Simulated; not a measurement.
# Pulling apart: apex to apex contact, between Al (111) faces with adatoms, part 6 of 6

Wanted: the geometry, energy and conductance at each step of a pull.

DFT PBE, plane waves, PAW; relaxation of a junction, electrodes held but for their tips (the session's first sound run).

So far, conductance of the junction (G₀): step 3 (transmission between the leads, displacement 0 Å) 1.19; step 7 (displacement 0.7 Å) 1.14; step 9 (displacement 1.05 Å) 1.04; step 11 (displacement 1.4 Å) 0.866; step 13 (displacement 1.8 Å) 0.581.

**14. Relaxation of the scattering region, displacement 2.3 Å**

This step: DFT PBE, plane waves, PAW; relaxation of a junction, electrodes held but for their tips.

The electrodes are moved to a displacement of 2.3 Å, starting from the last relaxed geometry, with the added length put in thirds behind each tip atom and into one gap between the tips; the free atoms then relax.

The cell differs from the one that the last finished run ended in (c 18.039 → 18.539 Å).

input.yaml

```yaml
crystal:
  lattice:
    - [8.570134188, 0.0, 0.0]
    - [4.285067094, 7.4219539206, 0.0]
    - [0.0, 0.0, 18.5394614693]
  atoms:
    - { symbol: Al, position: [0.833333333, 0.833333333, 0.0] }
    - { symbol: Al, position: [0.833333333, 0.166666667, 0.0] }
    - { symbol: Al, position: [0.833333333, 0.5, 0.0] }
    - { symbol: Al, position: [0.166666667, 0.833333333, 0.0] }
    - { symbol: Al, position: [0.166666667, 0.166666667, 0.0] }
    - { symbol: Al, position: [0.166666667, 0.5, 0.0] }
    - { symbol: Al, position: [0.5, 0.833333333, 0.0] }
    - { symbol: Al, position: [0.5, 0.166666667, 0.0] }
    - { symbol: Al, position: [0.5, 0.5, 0.0] }
    - { symbol: Al, position: [0.944444444, 0.944444444, 0.125812452] }
    - { symbol: Al, position: [0.944444444, 0.277777778, 0.125812452] }
    - { symbol: Al, position: [0.944444444, 0.611111111, 0.125812452] }
    - { symbol: Al, position: [0.277777778, 0.944444444, 0.125812452] }
    - { symbol: Al, position: [0.277777778, 0.277777778, 0.125812452] }
    - { symbol: Al, position: [0.277777778, 0.611111111, 0.125812452] }
    - { symbol: Al, position: [0.611111111, 0.944444444, 0.125812452] }
    - { symbol: Al, position: [0.611111111, 0.277777778, 0.125812452] }
    - { symbol: Al, position: [0.611111111, 0.611111111, 0.125812452] }
    - { symbol: Al, position: [0.055555556, 0.055555556, 0.251624902] }
    - { symbol: Al, position: [0.055555556, 0.388888889, 0.251624902] }
    - { symbol: Al, position: [0.055555556, 0.722222222, 0.251624902] }
    - { symbol: Al, position: [0.388888889, 0.055555556, 0.251624902] }
    - { symbol: Al, position: [0.388888889, 0.388888889, 0.251624902] }
    - { symbol: Al, position: [0.388888889, 0.722222222, 0.251624902] }
    - { symbol: Al, position: [0.722222222, 0.055555556, 0.251624902] }
    - { symbol: Al, position: [0.722222222, 0.388888889, 0.251624902] }
    - { symbol: Al, position: [0.722222222, 0.722222222, 0.251624902] }
    - { symbol: Al, position: [0.5, 0.5, 0.387403274] }
    - { symbol: Al, position: [0.5, 0.5, 0.612596726] }
    - { symbol: Al, position: [0.277777778, 0.277777778, 0.748375098] }
    - { symbol: Al, position: [0.277777778, 0.611111111, 0.748375098] }
    - { symbol: Al, position: [0.277777778, 0.944444444, 0.748375098] }
    - { symbol: Al, position: [0.611111111, 0.277777778, 0.748375098] }
    - { symbol: Al, position: [0.611111111, 0.611111111, 0.748375098] }
    - { symbol: Al, position: [0.611111111, 0.944444444, 0.748375098] }
    - { symbol: Al, position: [0.944444444, 0.277777778, 0.748375098] }
    - { symbol: Al, position: [0.944444444, 0.611111111, 0.748375098] }
    - { symbol: Al, position: [0.944444444, 0.944444444, 0.748375098] }
    - { symbol: Al, position: [0.388888889, 0.388888889, 0.874187548] }
    - { symbol: Al, position: [0.388888889, 0.722222222, 0.874187548] }
    - { symbol: Al, position: [0.388888889, 0.055555556, 0.874187548] }
    - { symbol: Al, position: [0.722222222, 0.388888889, 0.874187548] }
    - { symbol: Al, position: [0.722222222, 0.722222222, 0.874187548] }
    - { symbol: Al, position: [0.722222222, 0.055555556, 0.874187548] }
    - { symbol: Al, position: [0.055555556, 0.388888889, 0.874187548] }
    - { symbol: Al, position: [0.055555556, 0.722222222, 0.874187548] }
    - { symbol: Al, position: [0.055555556, 0.055555556, 0.874187548] }
kpoints:
  mp_grid: { grid: [2, 2, 1] }
scf:
  occupations: { method: fermi_dirac, width: 0.1 }
hamiltonian:
  xc: pbe
relax:
  constraints:
    - { sites: [0, 1, 2, 3, 4, 5, 6, 7, 8, 9, 10, 11, 12, 13, 14, 15, 16, 17, 18, 19, 20, 21, 22, 23, 24, 25, 26, 29, 30, 31, 32, 33, 34, 35, 36, 37, 38, 39, 40, 41, 42, 43, 44, 45, 46] }
  f_tol: 0.05
  max_steps: 45
```

Command:

```bash
$ dft run input.yaml --threads 16 --pin off --max-ram 61440MiB --backend cuda --events-out ev --progress --plain --runs-dir out --max-vram 78GiB
```

Numbers of over 12 decimals in the logs are rounded to 6 here.

The program printed:

```text
[...]
GPU FFT provider: cuFFT
GPU libraries: cuBLAS 13.8.1, cuFFT 12.4.0, cuSOLVER 12.3.2
[...]
Crystal: 47 atoms, lattice volume = 1179.242 Å³
Basis set: ecut = 420 eV, 23083 PW (Γ), exchange–correlation on 120×120×250 points (8 copies of the dense FFT grid, shifted against one another)
Bands: 118, of which v1, the nominal top of the filled ones, is band 71 counted from 1 (70 counted from 0)
[...]
- { symbol: Al, position: [0.166667, 0.166667, 0.0] }
    - { symbol: Al, position: [0.166667, 0.500000, 0.0] }
    - { symbol: Al, position: [0.5, 0.833333, 0.0] }
    - { symbol: Al, position: [0.500000, 0.166667, 0.0] }
[...]
- { symbol: Al, position: [0.722222222, 0.055556, 0.874188] }
    - { symbol: Al, position: [0.055556, 0.388889, 0.874188] }
    - { symbol: Al, position: [0.055556, 0.722222, 0.874188] }
    - { symbol: Al, position: [0.055556, 0.055556, 0.874188] }
[key lines of the parts left out:]
SCF converged after 7 iterations
Free energy (F): -25255.565656 eV
Fermi energy:    3.922432 eV
```

It took 2.1 s on 1 × NVIDIA GB200 with 16 threads of Arm Neoverse V2, shared host; peak memory 1.2 GiB.

The largest force component on a free atom ends at 0.005 eV/Å, under the limit of 0.05. The apex atoms end 4.66 Å apart.

**15. Side by side**

Times are for 1 × NVIDIA GB200 with 16 threads of Arm Neoverse V2, shared host. Results by setting:

```tsv
no.	displacement (Å)	energy at zero smearing less the lowest (eV)	time	memory (GiB)
1	0	0	1.9 s	1.2
2	0.35	0.1108	1.4 s	1.2
3	0.7	0.2828	1.4 s	1.2
4	1.05	0.4628	1.9 s	1.2
5	1.4	0.6418	1.6 s	1.2
6	1.8	0.8002	1.9 s	1.2
7	2.3	0.9116	2.1 s	1.2
```

**16. The open system, displacement 2.3 Å**

This step: DFT PBE, plane waves, PAW; transmission of a junction between electrodes.

The transmission is computed for this geometry in the same way.

input.yaml

```yaml
crystal:
  lattice:
    - [8.570134188, 0.0, 0.0]
    - [4.285067094, 7.4219539206, 0.0]
    - [0.0, 0.0, 18.5394614693]
  atoms:
    - { symbol: Al, position: [0.8333333333, 0.8333333333, 0.0] }
    - { symbol: Al, position: [0.833333333, 0.166666667, 0.0] }
    - { symbol: Al, position: [0.833333333, 0.5, 0.0] }
    - { symbol: Al, position: [0.166666667, 0.833333333, 0.0] }
    - { symbol: Al, position: [0.1666666667, 0.1666666667, 0.0] }
    - { symbol: Al, position: [0.166666667, 0.5, 0.0] }
    - { symbol: Al, position: [0.5, 0.833333333, 0.0] }
    - { symbol: Al, position: [0.5, 0.166666667, 0.0] }
    - { symbol: Al, position: [0.5, 0.5, 0.0] }
    - { symbol: Al, position: [0.9444444443, 0.9444444443, 0.125812452] }
    - { symbol: Al, position: [0.944444444, 0.277777778, 0.125812452] }
    - { symbol: Al, position: [0.9444444443, 0.6111111113, 0.125812452] }
    - { symbol: Al, position: [0.277777778, 0.944444444, 0.125812452] }
    - { symbol: Al, position: [0.277777778, 0.277777778, 0.125812452] }
    - { symbol: Al, position: [0.277777778, 0.611111111, 0.125812452] }
    - { symbol: Al, position: [0.6111111113, 0.9444444443, 0.125812452] }
    - { symbol: Al, position: [0.611111111, 0.277777778, 0.125812452] }
    - { symbol: Al, position: [0.611111111, 0.611111111, 0.125812452] }
    - { symbol: Al, position: [0.0555555557, 0.0555555557, 0.251624902] }
    - { symbol: Al, position: [0.0555555557, 0.3888888887, 0.251624902] }
    - { symbol: Al, position: [0.055555556, 0.722222222, 0.251624902] }
    - { symbol: Al, position: [0.3888888887, 0.0555555557, 0.251624902] }
    - { symbol: Al, position: [0.388888889, 0.388888889, 0.251624902] }
    - { symbol: Al, position: [0.388888889, 0.722222222, 0.251624902] }
    - { symbol: Al, position: [0.722222222, 0.055555556, 0.251624902] }
    - { symbol: Al, position: [0.722222222, 0.388888889, 0.251624902] }
    - { symbol: Al, position: [0.722222222, 0.722222222, 0.251624902] }
    - { symbol: Al, position: [0.5, 0.5, 0.3744447805] }
    - { symbol: Al, position: [0.5, 0.5, 0.6255552195] }
    - { symbol: Al, position: [0.277777778, 0.277777778, 0.748375098] }
    - { symbol: Al, position: [0.277777778, 0.611111111, 0.748375098] }
    - { symbol: Al, position: [0.277777778, 0.944444444, 0.748375098] }
    - { symbol: Al, position: [0.611111111, 0.277777778, 0.748375098] }
    - { symbol: Al, position: [0.611111111, 0.611111111, 0.748375098] }
    - { symbol: Al, position: [0.6111111113, 0.9444444443, 0.748375098] }
    - { symbol: Al, position: [0.944444444, 0.277777778, 0.748375098] }
    - { symbol: Al, position: [0.9444444443, 0.6111111113, 0.748375098] }
    - { symbol: Al, position: [0.9444444443, 0.9444444443, 0.748375098] }
    - { symbol: Al, position: [0.388888889, 0.388888889, 0.874187548] }
    - { symbol: Al, position: [0.388888889, 0.722222222, 0.874187548] }
    - { symbol: Al, position: [0.3888888887, 0.0555555557, 0.874187548] }
    - { symbol: Al, position: [0.722222222, 0.388888889, 0.874187548] }
    - { symbol: Al, position: [0.722222222, 0.722222222, 0.874187548] }
    - { symbol: Al, position: [0.722222222, 0.055555556, 0.874187548] }
    - { symbol: Al, position: [0.0555555557, 0.3888888887, 0.874187548] }
    - { symbol: Al, position: [0.055555556, 0.722222222, 0.874187548] }
    - { symbol: Al, position: [0.0555555557, 0.0555555557, 0.874187548] }
kpoints:
  mp_grid: { grid: [4, 4, 1] }
scf:
  occupations: { method: fermi_dirac, width: 0.1 }
hamiltonian:
  xc: pbe
output:
  transmission: { leads: [[38, 8]], e_range: [-0.5, 0.5], de: 0.035, kmesh: [4, 4] }
  write_potential: true
  write_density: true
  volumetric_format: npy
```

The program printed:

```text
[...]
GPU FFT provider: cuFFT
GPU libraries: cuBLAS 13.8.1, cuFFT 12.4.0, cuSOLVER 12.3.2
[...]
Crystal: 47 atoms, lattice volume = 1179.242 Å³
Basis set: ecut = 420 eV, 23083 PW (Γ)
Bands: 118, of which v1, the nominal top of the filled ones, is band 71 counted from 1 (70 counted from 0)
Symmetry: 12 space group operations
[...]
k-points: 4 of 16
[...]
--- Transmission ---
  basis      : 559 plane waves across, 23 finite elements along
  points     : 4, standing for a mesh of 4 x 4
  on the GPU : 4 of these points
[...]
filled         : 20.4 meV over the level at which it is neutral
    channels       : 1.206250e1 a spin
[...]
junction   : crystal 0 to crystal 0, 0.47 to 16.68 Å
    transmission   : 3.757350e-1 a spin
[...]
resistance     : 2.9217e-2 Ω µm² beyond half of each lead's own
[key lines of the parts left out:]
SCF converged after 7 iterations
Free energy (F): -25254.554028 eV
Fermi energy:    3.849691 eV
```

It took 35 s on 1 × NVIDIA GB200 with 16 threads; peak memory 4.9 GiB; 5.1 min of CPU time.

The conductance is 0.275 G₀; the transmission at the nearest energy alone would give 0.376 G₀, so T(E) varies within the thermal window. The conductance is 0.47 times that of the last run that gave one. The lead's Hamiltonian steps by 13.0 meV, which the program lets pass, though it counts in the error estimate. The largest term of the program's error estimate is 66 %, from the k-mesh.

**17. Comparing the runs**

Times are for 1 × NVIDIA GB200 with 16 threads of Arm Neoverse V2, shared host. Results by setting:

```tsv
no.	displacement (Å)	conductance at 300 K (G₀)	time	memory (GiB)
1	0	1.189	45 s	4.8
2	0.35	1.177	41 s	4.7
3	0.7	1.144	45 s	4.8
4	1.05	1.036	40 s	5.0
5	1.4	0.8659	36 s	4.8
6	1.8	0.5806	42 s	5.1
7	2.3	0.2746	35 s	4.9
```

The runs together. Transmission against energy, zero at the Fermi level:

```tsv
energy (eV)	0	0.35	0.7	1.4	1.8	2.3
-0.500	1.11	1.09	1.09	0.897	0.576	0.231
-0.465	1.04	1.09	1.12	0.914	0.599	0.266
-0.430	0.879	0.891	0.894	0.881	0.706	0.310
-0.395	0.938	0.960	0.998	0.922	0.609	0.243
-0.360	0.982	1.01	1.06	0.896	0.569	0.227
-0.290	1.09	1.11	1.12	0.866	0.538	0.214
-0.255	1.14	1.15	1.14	0.873	0.540	0.216
-0.220	1.19	1.19	1.12	0.871	0.543	0.216
-0.185	1.25	1.23	1.19	0.877	0.545	0.218
-0.150	1.36	1.28	1.22	0.882	0.547	0.218
-0.115	1.51	1.48	1.34	0.878	0.541	0.218
-0.080	1.34	1.43	1.46	0.982	0.587	0.231
-0.045	1.10	1.10	1.11	0.923	0.648	0.323
-0.010	1.17	1.22	1.04	0.761	0.516	0.376
0.025	1.18	1.17	1.14	0.925	0.597	0.228
0.060	1.25	1.27	1.25	0.905	0.551	0.220
0.095	1.31	1.33	1.30	0.894	0.546	0.220
0.130	1.39	1.40	1.34	0.892	0.543	0.218
0.165	1.49	1.47	1.37	0.898	0.536	0.221
0.200	1.52	1.51	1.44	0.929	0.564	0.23
0.235	1.55	1.54	1.47	0.943	0.572	0.233
0.270	1.61	1.60	1.51	0.951	0.574	0.233
0.305	1.72	1.71	1.58	0.965	0.572	0.225
0.340	1.57	1.62	1.60	1.01	0.608	0.263
0.375	1.42	1.46	1.46	1.00	0.673	0.318
0.410	1.39	1.39	1.34	0.974	0.684	0.309
0.445	1.38	1.42	1.40	0.990	0.657	0.270
0.480	1.41	1.41	1.36	0.963	0.603	0.243
```

**18. Outcome**

```yaml
conductance_at_0_a: 1.19 G₀
conductance_at_0p35_a: 1.18 G₀
conductance_at_0p7_a: 1.14 G₀
conductance_at_1p05_a: 1.04 G₀
conductance_at_1p4_a: 0.866 G₀
conductance_at_1p8_a: 0.581 G₀
conductance_at_2p3_a: 0.275 G₀
largest_mean_force_between_two_steps_from_the_relaxed_energies: 0.82 nN
```

Along the trace the conductance goes from 1.19 G₀ to 0.275 G₀. The mean force, from the relaxations' energies at zero smearing, peaks at 0.82 nN between 0.7 and 1.05 Å and falls to 0.36 nN by the last step, so the contact gives way after its peak, while a good part of the conductance remains. Over the last step the conductance falls by a factor 2.1 while the apex atoms part by 0.65 Å, or 1.2 per Å; vacuum tunnelling through a barrier of 4 to 5 eV gives about 2 per Å. From the first step to the last, the distance that grows most is that between the two tip atoms, from 2.59 to 4.66 Å. Only 2 atoms are free, and every relaxation keeps 12 symmetry operations or more, which bars some slips and sideways moves. On the relaxations' thin mesh such forces are good to some tenths of a nN. Each step is relaxed from the one before without thermal motion; a real trace also samples thermal rearrangements. Transport is coherent and elastic here: the atoms are frozen, so scattering by vibrations plays no part. In 2 runs the program finds the step of the lead's Hamiltonian too large, so longer leads may change the transmission. One term of the program's error estimate for a conductance, of a junction or of the perfect wire, exceeds 1000 % in this session. A cell with an odd number of electrons ran without spin; a level of the scatterer near the Fermi level could split if spin were allowed.

[Logs are printed without paths, hosts, clocks, repeated set-up lines and the standing remarks that a program may print on its own settings, such as how far it seeks lower states.]

[Hosts, paths, dates, database ids (printed as entryN), source tags and the programs' standing remarks are cut or masked in the printed files.]
